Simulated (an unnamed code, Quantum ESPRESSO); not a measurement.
# 2H-WTe2, 1 layer: the energy at a withheld member of a series

**Set-up.** Quantum ESPRESSO 7.5, PBE, GBRV ultrasoft. Cell and atoms are first relaxed; each strained cell is then held and the atoms relax in it. A periodic run with 15 Å of vacuum in the starting cell gives the vacuum levels, and bands follow along a path. The bands are repeated with spin-orbit coupling and fully relativistic files. The series steps biaxial strain. Energies count from the lowest.

| biaxial strain | energy (eV) |
| --- | --- |
| -4 % | 0.1298 |
| -3 % | 0.0726 |
| -2 % | 0.0325 |
| -1 % | 0.0087 |
| 0 % | 0.0000 |
| 1 % | 0.0056 |
| 2 % | 0.0247 |
| 4 % | 0.1006 |

One more run was made and is withheld. What is the energy at 3 %?

By hand: The rows at 2 % and 4 % give a slope of (0.1006 − (0.0247))/(4 − (2)) = 0.03795, so a straight line gives 0.0626 eV. A parabola through these and the row at 1 % gives 0.0564 eV.

**Check.** 0.0566 eV. The line misses by +0.0060 and the parabola by −0.0002 eV. The parabola does better.

**Limits.** Semilocal gaps are too small; the 1×1 cell can't ripple over many cells under compression as a free sheet would. These values are without spin-orbit coupling.

Wall times in the study that this comes from, which may hold more runs than are used here (Te2W, 3 atoms), all on 4 MPI ranks of Arm Neoverse V1, shared host:

| program | run | level | k-mesh | cutoff | runs | wall time |
| --- | --- | --- | --- | --- | --- | --- |
| Quantum ESPRESSO's pw.x | relaxation of atoms | PBE | 12×12×1 | 50 Ry | 9 | 26 to 97 s each |
| Quantum ESPRESSO's pw.x | SCF | PBE | 12×12×1 | 40 Ry | 9 | 17 to 19 s each |
| Quantum ESPRESSO's pp.x | post-processing | PBE | – | – | 9 | 1.1 s each |
| Quantum ESPRESSO's pw.x | bands at fixed density | PBE | – | 40 Ry | 9 | 18 to 19 s each |
| Quantum ESPRESSO's pw.x | SCF | PBE, spin-orbit | 6×6×1 | 68 Ry | 9 | 68 to 76 s each |
| Quantum ESPRESSO's pw.x | bands at fixed density | PBE, spin-orbit | – | 68 Ry | 9 | 2.7 to 3 min each |

Each time is that of one step. Some steps read the files of earlier runs, which need not all be listed here.
